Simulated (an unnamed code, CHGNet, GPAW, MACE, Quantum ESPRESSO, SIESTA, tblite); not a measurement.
**Other levels on random packing of 71HfO2-29Hf3N4 (mol %) (71 atoms)**

Density of this cell: 9.35 g/cm³. The cell holds 71 atoms: 27 Hf, 24 O and 20 N. Its edges and angles: a = 9.912 Å, b = 9.912 Å, c = 9.912 Å, α = 90.0°, β = 90.0°, γ = 90.0°. 71 atoms (27 Hf, 24 O, 20 N) packed at random in a cube at 9.35 g/cm³ and pushed apart as soft spheres, cations and anions kept from their own kind; a start for melting by ab initio MD, not an equilibrated structure. Then every atom was moved at random, 0.02 Å r.m.s. a Cartesian component.

Geometry: as in the input.

The reference, a calculation:

```
method                 : Kohn-Sham DFT, PBE, SSSP efficiency 1.3.0 pseudopotentials, plane waves (Quantum ESPRESSO 7.5); sssp-pbe-1.3.0-efficiency, cutoffs 60/480 Ry, Γ point
r.m.s. force component : 2.336 eV/Å
longest force          : 8.896 eV/Å
pressure               : -12.9 GPa
time                   : 7.6 min on 4 MPI ranks of Arm Neoverse V1, shared host
CPU time               : 30 min
```

Q: Estimate the differences from the reference of each run.
- MACE MPA-0 medium potential (MACE MPA-0 medium; 1 thread)
- GPAW PBE, plane waves 600 eV (GPAW 26.7.0; 2 MPI ranks)
- MACE MP-0b2 small potential (MACE MP-0b2 small; 1 thread)
- SIESTA PBE, DZP, shift 0.01 Ry, mesh 150 Ry (SIESTA 5.4.2; 2 MPI ranks)
- SIESTA PBE, SZ, shift 0.01 Ry, mesh 500 Ry (SIESTA 5.4.2; 1 thread)
- SIESTA PBE, DZP, shift 0.01 Ry, mesh 500 Ry (SIESTA 5.4.2; 2 MPI ranks)
- tblite GFN1-xTB (tblite 0.8.0; 1 thread)
- CHGNet 0.3.0 potential (CHGNet 0.3.0; 1 thread)

Differences are against the plane-wave reference, forces as r.m.s. over components; share is that over the reference's r.m.s. force, slope the least-squares factor from reference forces to these. Total energies of different programs have different zeros and aren't compared.

```csv
run,"Δ force, r.m.s. (meV/Å)",share (%),slope,Δ pressure (GPa),cores,CPU time,memory (GiB)
reference,-,-,-,-,4,30 min,2.5
MACE MPA-0 medium potential,429,18.4,0.953,-1.00,1,-,-
"GPAW PBE, plane waves 600 eV",19.7,0.845,1.005,-4.53,2,-,-
MACE MP-0b2 small potential,635,27.2,1.014,0.940,1,-,-
"SIESTA PBE, DZP, shift 0.01 Ry, mesh 150 Ry (coarse)",91.2,3.90,0.984,-1.23,2,-,-
"SIESTA PBE, SZ, shift 0.01 Ry, mesh 500 Ry (coarse)",353,15.1,0.880,-9.55,1,-,-
"SIESTA PBE, DZP, shift 0.01 Ry, mesh 500 Ry",89.7,3.84,0.983,-1.22,2,-,-
tblite GFN1-xTB,1224,52.4,1.173,37.9,1,-,-
CHGNet 0.3.0 potential,643,27.5,1.091,-5.26,1,-,-
```

Rows marked coarse were listed beforehand as settings not expected to be converged; some can still land near the reference.

CPU time is summed over cores on a shared host, where runs went side by side, so it is rough. Memory under MPI is the largest rank's times the ranks.

PBE on plane waves or a grid with other potentials, cutoffs or grids, coarse settings apart, differs from the reference by 0.85 % (GPAW PBE, plane waves 600 eV) of the r.m.s. force; this holds the reference's own error, so differences of a few per cent don't tell which side is nearer the exact PBE result. The PBE run in local orbitals, coarse settings apart, differs by 3.8 % (SIESTA PBE, DZP, shift 0.01 Ry, mesh 500 Ry); basis, grid and potentials can all enter. Tight binding differs by 52 % (tblite GFN1-xTB); it is another model, with fitted parameters of its own, and the xTB methods hold dispersion. Machine-learned potentials differ by 18 % (MACE MPA-0 medium potential) to 28 % (CHGNet 0.3.0 potential); they were trained on other programs' data. Periodic xTB results under one method name differ between programs and library versions. Machine-learned potentials mimic data converged in k, so the reference's own k-point error enters their differences. The electronic-structure runs sample only Γ, in a cell whose shortest periodic width is 10 Å, which is coarse for a cell with partly filled levels.

[Logs are printed without paths, hosts, clocks, repeated set-up lines and the standing remarks that a program may print on its own settings, such as how far it seeks lower states.]

[Hosts, paths, dates, database ids (printed as entryN), source tags and the programs' standing remarks are cut or masked in the printed files.]
